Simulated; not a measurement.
**H-terminated Si(111) with 3 oxygen atoms in back bonds of a 2×2 cell: bands and core levels**

What would XPS and angle-resolved spectra of H-terminated Si(111) with 3 oxygen atoms in back bonds of a 2×2 cell look like?

Program: an electronic-structure code. Level of theory: DFT, PBE, plane-wave PAW, scalar-relativistic; PAW set soft_1. Results are calculated unless marked as measured.

### 1. Starting point

The cell holds 35 atoms: 8 H, 24 Si and 3 O. Its edges and angles: a = 7.679 Å, b = 7.679 Å, c = 24.784 Å, α = 90.0°, β = 90.0°, γ = 60.0°. It derives from Si. How the cell was made: terminated face; group: H; share of top atoms: 0.25; rest: H; oxygen in back bonds: 3; lower face: H. Regions: ad, 7 atoms (4 H and 3 O); L1, 4 atoms (4 Si); L2, 4 atoms (4 Si); L3, 4 atoms (4 Si); mid, 4 atoms (4 Si); rest, 12 atoms (8 Si and 4 H). Vacuum lies along c.

### 2. Relaxing the atoms

Levels and vacuum steps follow bond lengths, so the atoms are relaxed first. 12 atoms are held to stand for the bulk. A dipole correction cancels the field between unlike faces.

input.yaml

```yaml
crystal:
  lattice:
    - [7.6791796437, 0.0, 0.0]
    - [3.8395898218, 6.6503646517, 0.0]
    - [0.0, 0.0, 24.7837769138]
  atoms:
    - { symbol: H, position: [0.0, 0.0, 0.717557174] }
    - { symbol: H, position: [0.5, 0.0, 0.681243096] }
    - { symbol: H, position: [0.0, 0.5, 0.681243096] }
    - { symbol: H, position: [0.5, 0.5, 0.681243096] }
    - { symbol: Si, position: [0.0, 0.0, 0.662279078] }
    - { symbol: O, position: [0.897870705, 0.20425859, 0.65050216] }
    - { symbol: O, position: [0.897870705, 0.897870705, 0.65050216] }
    - { symbol: O, position: [0.20425859, 0.897870705, 0.65050216] }
    - { symbol: Si, position: [0.5, 0.0, 0.625965] }
    - { symbol: Si, position: [0.0, 0.5, 0.625965] }
    - { symbol: Si, position: [0.5, 0.5, 0.625965] }
    - { symbol: Si, position: [0.833333333, 0.333333333, 0.59434137] }
    - { symbol: Si, position: [0.333333333, 0.333333333, 0.59434137] }
    - { symbol: Si, position: [0.833333333, 0.833333333, 0.59434137] }
    - { symbol: Si, position: [0.333333333, 0.833333333, 0.59434137] }
    - { symbol: Si, position: [0.833333333, 0.333333333, 0.49947048] }
    - { symbol: Si, position: [0.333333333, 0.333333333, 0.49947048] }
    - { symbol: Si, position: [0.833333333, 0.833333333, 0.49947048] }
    - { symbol: Si, position: [0.333333333, 0.833333333, 0.49947048] }
    - { symbol: Si, position: [0.166666667, 0.166666667, 0.46784685] }
    - { symbol: Si, position: [0.666666667, 0.166666667, 0.46784685] }
    - { symbol: Si, position: [0.166666667, 0.666666667, 0.46784685] }
    - { symbol: Si, position: [0.666666667, 0.666666667, 0.46784685] }
    - { symbol: Si, position: [0.166666667, 0.166666667, 0.37297596] }
    - { symbol: Si, position: [0.666666667, 0.166666667, 0.37297596] }
    - { symbol: Si, position: [0.166666667, 0.666666667, 0.37297596] }
    - { symbol: Si, position: [0.666666667, 0.666666667, 0.37297596] }
    - { symbol: Si, position: [0.0, 0.0, 0.34135233] }
    - { symbol: Si, position: [0.5, 0.0, 0.34135233] }
    - { symbol: Si, position: [0.0, 0.5, 0.34135233] }
    - { symbol: Si, position: [0.5, 0.5, 0.34135233] }
    - { symbol: H, position: [0.0, 0.0, 0.282442826] }
    - { symbol: H, position: [0.5, 0.0, 0.282442826] }
    - { symbol: H, position: [0.0, 0.5, 0.282442826] }
    - { symbol: H, position: [0.5, 0.5, 0.282442826] }
kpoints:
  mp_grid: { grid: [3, 3, 1] }
scf:
  occupations: { method: fermi_dirac, width: 0.02 }
  n_extra_bands: 25
hamiltonian:
  xc: pbe
  pseudopotentials: { kind: paw, paw: { folder: soft_1 } }
output:
  forces: true
  write_potential: true
  volumetric_format: []
efield:
  axis: 3
  dipole_correction: true
relax:
  f_tol: 0.03
  max_steps: 70
  constraints: [{ sites: [23, 24, 25, 26, 27, 28, 29, 30, 31, 32, 33, 34] }]
```

Command:

```sh
> dft run input.yaml --threads 4 --pin off --max-ram 11264MiB --backend cpu --events-out ev --progress --plain --runs-dir out
```

Numbers of over 12 decimals in the logs are rounded to 6 here.

What it wrote:

```text
scf.n_extra_bands = 25 over 61 filled bands (N_el = 122.0): the run solves 86 bands
Engine: dft, x86_64-unknown-linux-gnu
Pseudopotentials: kind: paw
Pseudopotential: H, paw, valence charge 1, recommended cutoff 420 eV (normal), soft_1/H.paw
Pseudopotential: Si, paw, valence charge 4, recommended cutoff 420 eV (normal), soft_1/Si.paw
Pseudopotential: O, paw, valence charge 6, recommended cutoff 420 eV (normal), soft_1/O.paw
Functional definition: PBE
  parameter kappa = 0.804
  parameter beta = 0.066725
  exchange = pbe_x(kappa = kappa, mu = beta*pi^2/3)
  correlation = pbe_c(beta = beta)
Crystal: 35 atoms, lattice volume = 1265.691 Å³
Basis set: ecut = 420 eV, 24701 PW (Γ), exchange–correlation on 108×108×360 points (8 copies of the dense FFT grid, shifted against one another)
Bands: 86, of which v1, the nominal top of the filled ones, is band 61 counted from 1 (60 counted from 0)
Symmetry: 6 space group operations
Space group: P3m1 (ITA 156), of the structure as read, at distance tolerance 1.1e-4 Å
k-points: 3 of 9 (time reversal used)
Non-local potential: H, projectors of the file, l = 0: 2, l = 1: 1
Non-local potential: Si, projectors of the file, l = 0: 2, l = 1: 2, l = 2: 1
Non-local potential: O, projectors of the file, l = 0: 2, l = 1: 2, l = 2: 1
PAW form: soft (Blöchl's): semilocal exchange-correlation on the pseudo side does not see the compensation charge
PAW one-centre angular grid: H, 110 points (default); XC on 64 Gauss nodes
PAW one-centre angular grid: Si, 110 points (default); XC on 64 Gauss nodes
PAW one-centre angular grid: O, 110 points (default); XC on 64 Gauss nodes
Initial density: superposition of atomic densities (neutral atoms: chi_scale 0, normalization atom)
Initial wavefunctions: pseudopotential atomic-orbital guess
Functional: x = pbe(κ = 0.804, μ = 0.219515), c = pbe(β = 0.066725)
SCF iter   1: F=—  HF=-17095.607102 eV  |F-HF|=—  |Δ(HF+E_count)|=         —  Δρ=6.09e-2  dr2=4.40e1  ethr=3.10e-3  p=-0.000 e·Å  D=-5.29e-8 V/Å  ΔV_dip=0.00 eV  dr2_dipole=6.02e-1  V_vac-E_F(+/−)=6.58/6.58 eV  ⟨swp⟩=7.0  Hψ=1461  notcnv=0  defer=16
efield: sawtooth ramp at fractional position 0.9500 (placed from the atoms, in the widest stretch of the axis that holds none; the zero of the levels goes with the place), width 0.1000; the density the first Hamiltonian is built on has a dipole p = -0.000 e·Å; the dipole correction subtracts the counter field D = -5.29e-8 V/Å, which shifts the + side's vacuum level by +0.00 eV against the − side's; the planar-averaged density in the ramp window peaks in size at 2.9e-6 e/Å³
preconditioner: auto → Resta (q_TF=auto, 1.847 Å⁻¹)  ε∞=2.5  [insulator: Δε(μ)=1.093 eV  Ē_g=9.056 eV  σ=0.020 eV  W_gap=1.00  n_scr=134 (ndim 8)  ℏωp=11.2 eV  f_vac=0.491  D(μ)=0.00/eV (n_scr^D=0)  ε∞_Penn≈2.5  vacuum switching on, ρ_ref=5.9e-3 e/Å³]
SCF iter   2: F=—  HF=-17084.225138 eV  |F-HF|=—  |Δ(HF+E_count)|=    1.14e1  Δρ=2.52e-2  dr2=8.38e0  ethr=3.10e-3  p=-0.592 e·Å  D=-8.46e-2 V/Å  ΔV_dip=2.10 eV  dr2_dipole=7.76e-1  V_vac-E_F(+/−)=7.13/5.04 eV  ⟨swp⟩=4.0  Hψ=735  notcnv=0  defer=50
SCF iter   3: F=—  HF=-17082.881413 eV  |F-HF|=—  |Δ(HF+E_count)|=    1.34e0  Δρ=1.14e-2  dr2=3.98e0  ethr=3.10e-3  p=0.102 e·Å  D=1.45e-2 V/Å  ΔV_dip=-0.36 eV  dr2_dipole=1.13e0  V_vac-E_F(+/−)=5.13/5.49 eV  ⟨swp⟩=3.7  Hψ=544  notcnv=0  defer=47
SCF iter   4: F=—  HF=-17082.399217 eV  |F-HF|=—  |Δ(HF+E_count)|=   4.82e-1  Δρ=3.92e-3  dr2=1.68e0  ethr=3.10e-3  p=-0.573 e·Å  D=-8.20e-2 V/Å  ΔV_dip=2.03 eV  dr2_dipole=7.26e-1  V_vac-E_F(+/−)=5.82/3.79 eV  ⟨swp⟩=3.3  Hψ=348  notcnv=0  defer=50
SCF iter   5: F=—  HF=-17082.183147 eV  |F-HF|=—  |Δ(HF+E_count)|=   2.16e-1  Δρ=1.53e-3  dr2=5.76e-2  ethr=1.37e-3  p=-0.301 e·Å  D=-4.30e-2 V/Å  ΔV_dip=1.07 eV  dr2_dipole=1.03e-2  V_vac-E_F(+/−)=5.33/4.27 eV  ⟨swp⟩=3.7  Hψ=356  notcnv=0  defer=46
SCF iter   6: F=—  HF=-17082.191026 eV  |F-HF|=—  |Δ(HF+E_count)|=   7.88e-3  Δρ=6.26e-4  dr2=7.13e-3  ethr=4.72e-5  p=-0.265 e·Å  D=-3.80e-2 V/Å  ΔV_dip=0.94 eV  dr2_dipole=6.69e-5  V_vac-E_F(+/−)=5.13/4.19 eV  ⟨swp⟩=4.0  Hψ=429  notcnv=0  defer=46
SCF iter   7: F=—  HF=-17082.193434 eV  |F-HF|=—  |Δ(HF+E_count)|=   2.41e-3  Δρ=1.86e-4  dr2=5.15e-4  ethr=5.84e-6  p=-0.259 e·Å  D=-3.70e-2 V/Å  ΔV_dip=0.92 eV  dr2_dipole=2.29e-5  V_vac-E_F(+/−)=5.11/4.19 eV  ⟨swp⟩=2.3  Hψ=408  notcnv=0  defer=46
SCF iter   8: F=—  HF=-17082.193671 eV  |F-HF|=—  |Δ(HF+E_count)|=   2.37e-4  Δρ=5.52e-5  dr2=8.04e-5  ethr=4.22e-7  p=-0.263 e·Å  D=-3.76e-2 V/Å  ΔV_dip=0.93 eV  dr2_dipole=7.66e-6  V_vac-E_F(+/−)=5.11/4.18 eV  ⟨swp⟩=2.0  Hψ=385  notcnv=0  defer=46
SCF iter   9: F=-17082.193689 eV  HF=-17082.193688 eV  |F-HF|=6.76e-7  |Δ(HF+E_count)|=   1.69e-5  Δρ=1.41e-5  dr2=3.57e-6  ethr=1.84e-8  p=-0.261 e·Å  D=-3.74e-2 V/Å  ΔV_dip=0.93 eV  dr2_dipole=2.42e-8  V_vac-E_F(+/−)=5.11/4.18 eV  ⟨swp⟩=13.3  Hψ=2560  notcnv=0
SCF 1 converged in 9 iterations: F = -17082.193689 eV  dr2 = 3.57e-6
  greatest PAW one-centre occupation: 0.889 electrons in one spin orbital (limit 2), on the O atom at site 7 (counted from 0), in its partial waves of l = 0
relax step   1: F+E_penalty+E_count = -17082.19368862 eV  Δ(F+E_penalty+E_count) = +0.000e0 eV  max|allowed force component| = 1.309e1 eV/Å  Δτ_max = 0.0000 Å  (9 SCF iters, dr2 threshold 2.25e-5 eV, accepted)
Initial density: handed on by an earlier stage of this run
Initial wavefunctions: those handed on with the density
iter 1 solved again at ethr=9.12e-4 eV; its pass at ethr=3.10e-3 eV (dr2=1.11e0 eV) is discarded
SCF iter   1: F=—  HF=-17087.001489 eV  |F-HF|=—  |Δ(HF+E_count)|=         —  Δρ=1.02e-2  dr2=1.16e0  ethr=9.12e-4  p=-0.261 e·Å  D=-3.74e-2 V/Å  ΔV_dip=0.93 eV  dr2_dipole=4.85e-3  V_vac-E_F(+/−)=5.11/4.19 eV  ⟨swp⟩=1.0  Hψ=1171  notcnv=0  defer=41
efield: sawtooth ramp at fractional position 0.9500 (handed on by an earlier solve), width 0.1000; the density the first Hamiltonian is built on has a dipole p = -0.261 e·Å; the dipole correction subtracts the counter field D = -3.74e-2 V/Å, which shifts the + side's vacuum level by +0.93 eV against the − side's; the planar-averaged density in the ramp window peaks in size at 3.9e-6 e/Å³
preconditioner: auto → Resta (q_TF=auto, 1.847 Å⁻¹)  ε∞=2.9  [insulator: Δε(μ)=1.162 eV  Ē_g=8.090 eV  σ=0.020 eV  W_gap=1.00  n_scr=134 (ndim 8)  ℏωp=11.2 eV  f_vac=0.521  D(μ)=0.00/eV (n_scr^D=0)  ε∞_Penn≈2.9  vacuum switching on, ρ_ref=4.7e-3 e/Å³]
[...]
SCF iter   5: F=—  HF=-17088.407628 eV  |F-HF|=—  |Δ(HF+E_count)|=   3.04e-7  Δρ=3.31e-6  dr2=2.88e-7  ethr=2.25e-9  p=-0.071 e·Å  D=-1.02e-2 V/Å  ΔV_dip=0.25 eV  dr2_dipole=4.12e-8  V_vac-E_F(+/−)=4.47/4.22 eV  ⟨swp⟩=2.0  Hψ=387  notcnv=0  defer=54
SCF iter   6: F=—  HF=-17088.407628 eV  |F-HF|=—  |Δ(HF+E_count)|=   2.67e-8  Δρ=1.64e-6  dr2=1.29e-7  ethr=8.20e-11  p=-0.071 e·Å  D=-1.02e-2 V/Å  ΔV_dip=0.25 eV  dr2_dipole=5.36e-8  V_vac-E_F(+/−)=4.47/4.22 eV  ⟨swp⟩=10.3  Hψ=1746  notcnv=0
SCF iter   7: F=-17088.407628 eV  HF=-17088.407628 eV  |F-HF|=4.35e-9  |Δ(HF+E_count)|=   9.44e-9  Δρ=6.28e-7  dr2=7.54e-9  ethr=8.20e-11  p=-0.071 e·Å  D=-1.02e-2 V/Å  ΔV_dip=0.25 eV  dr2_dipole=3.14e-10  V_vac-E_F(+/−)=4.47/4.22 eV  ⟨swp⟩=10.0  Hψ=1682  notcnv=0
SCF 8 converged in 7 iterations: F = -17088.407628 eV  dr2 = 7.54e-9
relax step   8: F+E_penalty+E_count = -17088.40762780 eV  Δ(F+E_penalty+E_count) = -1.335e-4 eV  max|allowed force component| = 8.614e-3 eV/Å  Δτ_max = 0.0082 Å  (7 SCF iters, accepted)
NSCF: frozen V_eff on 3 k-points
the band table was solved once a step of the walk had ended and its energy, with any forces and stress, was formed, with the checks that follow a solve (1830 applications of the Hamiltonian). They found nothing against the state; the energy, forces and stress were not computed again (output.eigenvalues in the input reference)
WARN: The output density's exchange-correlation potential varies sharply where the density is thin. Do not read a vacuum level from v_tot or v_xc, or from such a field of the output density. On a cell that repeats whose density bears no net charge and no dipole along the vacuum's axis use v_es (v_loc + v_h of the components); under efield.dipole_correction with no amplitude use v_es + v_field, which holds any externa [...]
SCF converged after 7 iterations
Free energy (F): -17088.407628 eV
Harris-Foulkes:  -17088.407628 eV  (|F-HF|=4.35e-9)
Internal energy: -17088.407628 eV  (E = F + TS)
E sigma→0 (E₀):  -17088.407628 eV
Fermi energy:    0.065603 eV
Dipole field:    D = -0.010175 V/Å  (p = -0.071174 e·Å, saw-weighted, corrected)
Work function:   Φ+ = 4.4738 eV   Φ− = 4.2217 eV
Levels:          The Fermi level and band energies are counted from a zero that moves with the ramp; work functions are not
--- Per-component energies (eV) ---
  E_band       = -744.128204
  E_kinetic    = 1610.898766
  E_local      = -37208.449765  (includes V_loc(G=0)·N_el)
  E_nonlocal   = 712.215114
  E_hartree    = 17916.874372
  E_xc         = -1642.946977
  E_vxc        = -1513.892201  (∫ρ·V_xc dr)
  E_paw        = -12774.841320  (= ΣΔE_a)
  E_vpaw       = -179.012082  (= ΣTr[D̂ρ^β])
  E_aug_tail   = -0.004653  (compensation charges beyond the density's cutoff)
  E_efield     = 0.000362  (sawtooth field / dipole correction)
  E_vefield    = 0.363418  (∫n·V_field dr)
  E_ewald      = 14297.846474
  E_smearing   = -0.000000  (= −TS)
  E_closure    = -0.000000  (closes the sum)
  Σ components = -17088.407628   (vs F -17088.407628, Δ=0.00e0)
--- Forces (eV/Å), atoms counted from 1 ---
  atom   1  H      0.00000000    -0.00000000     0.00609758
  atom   2  H     -0.00000000     0.00283857    -0.00123404
  atom   3  H      0.00245827    -0.00141928    -0.00123404
  atom   4  H     -0.00245827    -0.00141928    -0.00123404
  atom   5  Si    -0.00000000    -0.00000000    -0.00089986
  atom   6  O      0.00000000    -0.00430386    -0.00861377
  atom   7  O      0.00372726     0.00215193    -0.00861377
  atom   8  O     -0.00372726     0.00215193    -0.00861377
  atom   9  Si    -0.00000000     0.00293416     0.00763116
  atom  10  Si     0.00254106    -0.00146708     0.00763116
  atom  11  Si    -0.00254106    -0.00146708     0.00763116
  atom  12  Si    -0.00000000     0.00591328     0.00226236
  atom  13  Si     0.00000000     0.00000000     0.00256585
  atom  14  Si    -0.00512105    -0.00295664     0.00226236
  atom  15  Si     0.00512105    -0.00295664     0.00226236
  atom  16  Si    -0.00000000     0.00064659     0.00146643
  atom  17  Si    -0.00000000    -0.00000000     0.00369632
  atom  18  Si    -0.00055997    -0.00032330     0.00146643
  atom  19  Si     0.00055997    -0.00032330     0.00146643
  atom  20  Si     0.00340056     0.00196331    -0.00265893
  atom  21  Si    -0.00340056     0.00196331    -0.00265893
  atom  22  Si     0.00000000    -0.00392662    -0.00265893
  atom  23  Si     0.00000000     0.00000000     0.00020714
  atom  24  Si    -0.10904881    -0.06295936    -0.29777747
  atom  25  Si     0.10904881    -0.06295936    -0.29777747
  atom  26  Si    -0.00000000     0.12591872    -0.29777747
  atom  27  Si     0.00000000    -0.00000000     0.53538460
  atom  28  Si     0.00000000     0.00000000     0.72588883
  atom  29  Si    -0.00000000     0.08852440     0.90640008
  atom  30  Si     0.07666438    -0.04426220     0.90640008
  atom  31  Si    -0.07666438    -0.04426220     0.90640008
  atom  32  H     -0.00000000     0.00000000    -0.78467506
  atom  33  H      0.00000000    -0.04390136    -0.77022147
  atom  34  H     -0.03801969     0.02195068    -0.77022147
  atom  35  H      0.03801969     0.02195068    -0.77022147
  max |Σ_I F_I| component: 2.84e-5 eV/Å
--- Band table (eV) ---
  k-point 0: bands = [... 57 lower, -0.8447, -0.7839, -0.4844, -0.4844, 0.6020, 0.6854, 0.9153, 0.9153, ... 21 higher]
  k-point 1: bands = [... 57 lower, -1.2593, -1.1822, -1.0789, -0.7924, 0.8239, 1.0679, 1.3553, 1.7738, ... 21 higher]
  k-point 2: bands = [... 57 lower, -1.7453, -1.4786, -1.2984, -1.1462, 1.3456, 1.3996, 1.6954, 2.3162, ... 21 higher]
--- Relaxed structure (8 steps of the walk, 8 accepted, 0 SCFs on fresh bases) ---
  F+E_penalty+E_count = -17088.40762780 eV   max|allowed force component| = 8.614e-3 eV/Å
  atoms:
    - { symbol: H, position: [5.9861601218321104e-18, 0, 0.742617] }
    - { symbol: H, position: [0.488900, 0.022201, 0.682460] }
    - { symbol: H, position: [0.022201, 0.488900, 0.682460] }
    - { symbol: H, position: [0.488900, 0.488900, 0.682460] }
    - { symbol: Si, position: [4.9863513788533455e-18, 0, 0.683153] }
    - { symbol: O, position: [0.888455, 0.223091, 0.658014] }
    - { symbol: O, position: [0.888455, 0.888455, 0.658014] }
    - { symbol: O, position: [0.223091, 0.888455, 0.658014] }
    - { symbol: Si, position: [0.494384, 0.011233, 0.622064] }
    - { symbol: Si, position: [0.011233, 0.494384, 0.622064] }
    - { symbol: Si, position: [0.494384, 0.494384, 0.622064] }
    - { symbol: Si, position: [0.825102, 0.349796, 0.599412] }
    - { symbol: Si, position: [0.333333, 0.333333, 0.587614] }
    - { symbol: Si, position: [0.825102, 0.825102, 0.599412] }
    - { symbol: Si, position: [0.349796, 0.825102, 0.599412] }
    - { symbol: Si, position: [0.838482, 0.323036, 0.502463] }
    - { symbol: Si, position: [0.333333, 0.333333, 0.494833] }
    - { symbol: Si, position: [0.838482, 0.838482, 0.502463] }
    - { symbol: Si, position: [0.323036, 0.838482, 0.502463] }
    - { symbol: Si, position: [0.165388, 0.165388, 0.467061] }
    - { symbol: Si, position: [0.669224, 0.165388, 0.467061] }
    - { symbol: Si, position: [0.165388, 0.669224, 0.467061] }
    - { symbol: Si, position: [0.666667, 0.666667, 0.472634] }
    - { symbol: Si, position: [0.166667, 0.166667, 0.372976] }
    - { symbol: Si, position: [0.666667, 0.166667, 0.372976] }
    - { symbol: Si, position: [0.166667, 0.666667, 0.372976] }
    - { symbol: Si, position: [0.666667, 0.666667, 0.372976] }
    - { symbol: Si, position: [0.0, 0.0, 0.341352] }
    - { symbol: Si, position: [0.500000, 0.0, 0.341352] }
    - { symbol: Si, position: [-2.7755575615628914e-17, 0.500000, 0.341352] }
    - { symbol: Si, position: [0.500000, 0.500000, 0.341352] }
    - { symbol: H, position: [0.0, 0.0, 0.282442826] }
    - { symbol: H, position: [0.500000, 0.0, 0.282442826] }
    - { symbol: H, position: [-2.7755575615628914e-17, 0.500000, 0.282442826] }
    - { symbol: H, position: [0.500000, 0.500000, 0.282442826] }
```

Wall time 3 min (4 threads of Intel Xeon at 2.50GHz (Skylake/Cascade Lake), shared host); peak memory 1.9 GiB; 8.1 min of CPU time.

Relaxation path:

| step | energy less that of the first step (eV) | largest force component (eV/Å) |
| --- | --- | --- |
| 1 | 0.0000 | 13.0916 |
| 2 | -4.4176 | 7.7759 |
| 3 | -5.9001 | 3.5104 |
| 4 | -6.1544 | 1.1478 |
| 5 | -6.2026 | 0.2460 |
| 6 | -6.2119 | 0.1254 |
| 7 | -6.2138 | 0.0433 |
| 8 | -6.2139 | 0.0086 |

Forces are held to the 6 operations that the run works with; a distortion that breaks them can't arise in this run.

The atoms that moved most (Å):

| atom | dx | dy | dz | length |
| --- | --- | --- | --- | --- |
| H1 | 0.000 | 0.000 | 0.621 | 0.621 |
| Si5 | 0.000 | 0.000 | 0.517 | 0.517 |
| O7 | -0.108 | -0.063 | 0.186 | 0.224 |
| O6 | 0.000 | 0.125 | 0.186 | 0.224 |
| O8 | 0.108 | -0.063 | 0.186 | 0.224 |
| Si13 | 0.000 | 0.000 | -0.167 | 0.167 |
| Si12 | 0.000 | 0.109 | 0.126 | 0.167 |
| Si15 | 0.095 | -0.055 | 0.126 | 0.167 |

Final coordinates:

```cif
data_structure
_symmetry_space_group_name_H-M 'P 1'
_symmetry_Int_Tables_number 1
_cell_length_a 7.6792
_cell_length_b 7.6792
_cell_length_c 24.7838
_cell_angle_alpha 90.000
_cell_angle_beta 90.000
_cell_angle_gamma 60.000
_cell_volume 1265.69
loop_
_atom_site_label
_atom_site_type_symbol
_atom_site_fract_x
_atom_site_fract_y
_atom_site_fract_z
_atom_site_occupancy
H1 H 0.00000 0.00000 0.74262 1
H2 H 0.48890 0.02220 0.68246 1
H3 H 0.02220 0.48890 0.68246 1
H4 H 0.48890 0.48890 0.68246 1
Si5 Si 0.00000 0.00000 0.68315 1
O6 O 0.88845 0.22309 0.65801 1
O7 O 0.88845 0.88845 0.65801 1
O8 O 0.22309 0.88845 0.65801 1
Si9 Si 0.49438 0.01123 0.62206 1
Si10 Si 0.01123 0.49438 0.62206 1
Si11 Si 0.49438 0.49438 0.62206 1
Si12 Si 0.82510 0.34980 0.59941 1
Si13 Si 0.33333 0.33333 0.58761 1
Si14 Si 0.82510 0.82510 0.59941 1
Si15 Si 0.34980 0.82510 0.59941 1
Si16 Si 0.83848 0.32304 0.50246 1
Si17 Si 0.33333 0.33333 0.49483 1
Si18 Si 0.83848 0.83848 0.50246 1
Si19 Si 0.32304 0.83848 0.50246 1
Si20 Si 0.16539 0.16539 0.46706 1
Si21 Si 0.66922 0.16539 0.46706 1
Si22 Si 0.16539 0.66922 0.46706 1
Si23 Si 0.66667 0.66667 0.47263 1
Si24 Si 0.16667 0.16667 0.37298 1
Si25 Si 0.66667 0.16667 0.37298 1
Si26 Si 0.16667 0.66667 0.37298 1
Si27 Si 0.66667 0.66667 0.37298 1
Si28 Si 0.00000 0.00000 0.34135 1
Si29 Si 0.50000 0.00000 0.34135 1
Si30 Si 0.00000 0.50000 0.34135 1
Si31 Si 0.50000 0.50000 0.34135 1
H32 H 0.00000 0.00000 0.28244 1
H33 H 0.50000 0.00000 0.28244 1
H34 H 0.00000 0.50000 0.28244 1
H35 H 0.50000 0.50000 0.28244 1
```

Numbers from this step:

```yaml
free_energy: -17088.4076 eV
fermi_energy: 0.06560 eV
symmetry_operations: 6
gap_on_the_k_mesh: 1.086 eV
ionisation_potential_upper_face: 5.024 eV
upper_vacuum_level_less_the_lowest_empty_level_kohn_sham_affinity: 3.937 eV
ionisation_potential_lower_face: 4.772 eV
```

The relaxation ends 178 meV an atom lower, with a largest force component of 0.0086 eV/Å on the free atoms.

(Part 1 of 4 ends here.)

[Logs are printed without paths, hosts, clocks, repeated set-up lines and the standing remarks that a program may print on its own settings, such as how far it seeks lower states.]

[Hosts, paths, dates, database ids (printed as entryN), source tags and the programs' standing remarks are cut or masked in the printed files.]

[Maps of the electrostatic potential energy from the program leave out the sawtooth potential of an applied field or a dipole correction, so their vacuum need not be flat; work functions include it.]
